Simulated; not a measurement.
# RbH (model cell, started as zinc blende): from the cell to its phonons, part 2 of 2

Wanted: phonon frequencies of RbH (model cell, started as zinc blende) and what follows from them.

DFT PBE, scalar-relativistic, plane waves, PAW; PAW set soft_1.

So far. Step 4 (Tight relaxation): The forces vanish by symmetry and the pressure is 0.001 GPa, within the tolerances set. The cell now holds 35.84 Å³/atom. Step 5 (Linear response at the zone centre): Before it was imposed, the acoustic sum rule was missed by 2.5e-4 eV/Å² and the charge sum rule by 3.8e-5 e. Small misses are needed for a sound result but don't prove that mesh and cutoff are converged. The lowest optical mode is real, 478 cm⁻¹. The relaxed cell has a = 6.594 Å (conventional setting).

The structure was built from a prototype and need not be the compound's stable phase.

## (6) The dispersion (continued)

Tetrahedra on a 16×16×16 mesh, mean over bins of 10 cm-1. Interpolated from a 4×4×4 q mesh. Phonon density of states against wavenumber; read off at these points:

wavenumber (cm⁻¹), phonon density of states (1/cm⁻¹/cell) and a bar:
```
        5     0.0013 
       25     0.0280 ##########
       45     0.0582 #####################
       65     0.0352 #############
       75     0.0600 #####################
       85     0.0100 ####
       95     0.0000 
      115     0.0000 
      135     0.0000 
      155     0.0000 
      175     0.0000 
      195     0.0000 
      215     0.0000 
      235     0.0000 
      255     0.0000 
      265     0.0000 
      285     0.0000 
      305     0.0000 
      325     0.0000 
      345     0.0000 
      365     0.0000 
      385     0.0000 
      405     0.0000 
      425     0.0000 
      445     0.0000 
      455     0.0000 
      475     0.0307 ###########
      485     0.0845 ##############################
      495     0.0194 #######
      515     0.0125 ####
      535     0.0105 ####
      555     0.0073 ###
      575     0.0000 
      595     0.0000 
      615     0.0021 #
      625     0.0110 ####
      645     0.0150 #####
      655     0.0170 ######
      665     0.0166 ######
      685     0.0081 ###
      705     0.0005
```

The partial phonon density of states has structure finer than the step of the table below, so its rows give means over 20 cm⁻¹, whole bins alone (the curve runs from -10 to 733 cm⁻¹). Peaks (cm⁻¹: height): H 480.9: 0.0689, 658.6: 0.0168; Rb 46.1: 0.0555, 74.2: 0.0497.

Phonopy on the run's constants, 15x15x15 mesh, Gaussian sigma 5.3 cm-1. Interpolated from a 4×4×4 q mesh. Table of partial phonon density of states by wavenumber; means over each step; values in 1/cm⁻¹/cell:

```csv
wavenumber (cm⁻¹),H,Rb
0,1.7e-5,0.00151
20,2.0e-4,0.0198
40,3.8e-4,0.0504
60,1.9e-4,0.0449
80,4.8e-5,0.0316
100,0,9.0e-4
120,0,0
140,0,0
160,0,0
180,0,0
200,0,0
220,0,0
240,0,0
260,0,0
280,0,0
300,0,0
320,0,0
340,0,0
360,0,0
380,0,0
400,0,0
420,0,0
440,0,0
460,0.00172,1.7e-5
480,0.0496,4.3e-4
500,0.0225,1.5e-4
520,0.0116,5.4e-5
540,0.00967,2.9e-5
560,0.00427,8.1e-6
580,3.2e-5,0
600,2.5e-4,0
620,0.00684,1.0e-6
640,0.0136,1.4e-5
660,0.0160,3.6e-5
680,0.0102,5.7e-5
700,0.00292,2.6e-5
720,3.5e-5,0
```

Second derivatives of the energy by pair, one row for each kind of neighbour of each atom listed. Each entry sums the pair over the periodic images of the supercell that the q mesh stands for, and in a polar crystal it holds the long-range dipole part too. Force constants by pair, by row:

```csv
atom,neighbour,distance (Å),third of the trace (eV/Å²),along the pair's line (eV/Å²)
Rb1,itself,0,1.417,–
Rb1,H,2.855,-0.2925,-0.5391
Rb1,Rb,4.663,-0.0274,-0.1919
Rb1,H,5.468,0.0051,0.0772
Rb1,Rb,6.594,-0.0054,-0.0417
Rb1,H,7.186,0.0094,0.0439
H2,itself,0,1.135,–
H2,Rb,2.855,-0.2925,-0.5391
H2,H,4.663,-0.0051,-0.1253
H2,Rb,5.468,0.0051,0.0772
H2,H,6.594,-0.0013,-0.03
H2,Rb,7.186,0.0094,0.0439
```

Harmonic thermodynamic functions per atom, from the density of states. Interpolated from a 4×4×4 q mesh. Thermodynamic functions, by row:

```csv
T (K),F_vib (meV/atom),S (J/mol-atom/K),C_V (J/mol-atom/K)
0,56.01,0,0
50,53.92,9.683,10.27
100,46.69,17.51,12.22
200,23.21,27.17,16.3
300,-8.86,34.46,19.61
400,-47.74,40.38,21.5
500,-92.22,45.31,22.58
600,-141.4,49.49,23.24
700,-194.6,53.1,23.66
800,-251.3,56.28,23.95
900,-311.2,59.12,24.14
1000,-373.8,61.67,24.29
```

Harmonic mean-square displacement, third of the trace. Interpolated from a 4×4×4 q mesh. Mean square displacements, by row:

```csv
T (K),Rb1 U_eq (Å²),H2 U_eq (Å²)
0,0.00456,0.03347
100,0.02092,0.04634
300,0.06153,0.08213
600,0.1228,0.1467
```

Symmetry leaves 8 wavevectors to solve. The lowest mode among them, the acoustic zeros apart, lies at q = (0, 0, 0.25) and is real, 19.7 cm⁻¹.

## (7) Another isotope

An isotope changes the mass and not the force constants, so no new electronic calculation is needed; the shifts show which modes move this element.

The same force constants with the mass of H changed from 1.008 to 2.014 u (phonopy, no LO-TO term). Both lists are sorted by frequency; levels can cross, so a row need not hold one and the same mode. Modes under 3 cm⁻¹ are left out. Isotope shifts, by row:

```csv
q,rank,natural mass (cm⁻¹),changed mass (cm⁻¹)
0 0 0,4,477.8,340
0 0 0,5,477.8,340
0 0 0,6,477.8,340
0 0 0.25,1,19.72,19.61
0 0 0.25,2,19.72,19.61
0 0 0.25,3,57.4,57.2
0 0 0.25,4,478.3,340.2
0 0 0.25,5,478.3,340.2
0 0 0.25,6,684.6,486
0 0 -0.5,1,28.03,27.89
0 0 -0.5,2,28.03,27.89
0 0 -0.5,3,85.93,85.92
0 0 -0.5,4,478.9,340.5
0 0 -0.5,5,478.9,340.5
0 0 -0.5,6,663.4,469.3
0 0.25 0.25,1,34.97,34.81
0 0.25 0.25,2,34.97,34.81
0 0.25 0.25,3,52.45,52.27
0 0.25 0.25,4,484.1,344
0 0.25 0.25,5,484.1,344
0 0.25 0.25,6,689.1,489.2
```

A mode of this element alone would shift by -29.26 %. The highest zone-centre frequency without the field goes from 477.8 to 340.0 cm⁻¹ (-28.8 %). The product of the frequency ratios over all optical modes at Γ is 0.360; the product rule, (m/m′)^(3k/2) (M′/M)^(3/2) with k = 1 such atoms and M the mass of the cell, gives 0.360.

## (8) Outcome

```
space group after relaxation (within 0.01 Å)            : F-43m
volume per atom                                         : 35.8 Å³
gap on the k-mesh                                       : 3.40 eV
highest optical mode at the zone centre (no LO-TO term) : 478 cm⁻¹
top of the zone-centre spectrum with the field          : 704 cm⁻¹
lowest optical zone-centre mode                         : 478 cm⁻¹
mean high-frequency dielectric constant                 : 2.37
mean static dielectric constant                         : 5.15
largest Born charge (third of the trace)                : 0.959 e
lowest mode on the q mesh (acoustic modes at Γ apart)   : 19.7 cm⁻¹
highest frequency on the path or at a solved wavevector : 704 cm⁻¹
zero-point energy per atom                              : 56.0 meV
heat capacity at 300 K                                  : 19.6 J/(mol atoms K)
vibrational entropy at 300 K                            : 34.5 J/(mol atoms K)
Debye temperature (second moment)                       : 734 K
imaginary modes on the 4×4×4 q mesh                     : none
```

What this shows: The structure is a minimum as far as tested: no mode is imaginary at the 8 irreducible wavevectors of the 4×4×4 mesh, and the softest away from the acoustic zeros lies at 20 cm⁻¹. Without the field, the optical modes at Γ form one degenerate level at 478 cm⁻¹. The highest mode in this list at Γ, 477.8 cm⁻¹, is mostly motion of H (99 % of the kinetic energy). With the macroscopic field of the longitudinal modes the top of the zone-centre spectrum lies at 704 cm⁻¹, against 478 cm⁻¹ without it. Lattice motion raises the mean dielectric constant from 2.373 to 5.151. The strongest infrared line is at 478 cm⁻¹. Averaged over orientations, the strongest Raman line at 532 nm and 300 K is at 478 cm⁻¹, among the modes without the field; their longitudinal partners can be Raman active too. On the path and the mesh, the widest gap between branches runs from 86 to 478 cm⁻¹. The program warns that the interpolation holds no quadrupole term, so branches close to Γ can be off in this crystal. The starting cell was built on a prototype and not taken from a measurement, so the phase need not exist. These are harmonic frequencies at zero temperature: anharmonic shifts, linewidths and thermal expansion are left out.

Measured cost of this study's runs, whether or not they are used above (PBE, RbH, 2 atoms, cutoff 420 eV), all on 4 threads of Intel Xeon Platinum 8488C (Sapphire Rapids), shared host:

| run | k-mesh | q-mesh | runs | wall time |
| --- | --- | --- | --- | --- |
| SCF | 6×6×6 | – | 1 | 6.1 s |
| cell relaxation | 6×6×6 | – | 2 | 0.71 to 2 s each |
| cell relaxation | 8×8×8 | – | 1 | 2.2 s |
| DFPT phonons and Raman tensors | 8×8×8 | – | 1 | 22 s |
| DFPT phonons | 8×8×8 | 4×4×4 | 1 | 39 s |

[Logs are printed without paths, hosts, clocks, repeated set-up lines and the standing remarks that a program may print on its own settings, such as how far it seeks lower states.]

[Hosts, paths, dates, database ids (printed as entryN), source tags and the programs' standing remarks are cut or masked in the printed files.]
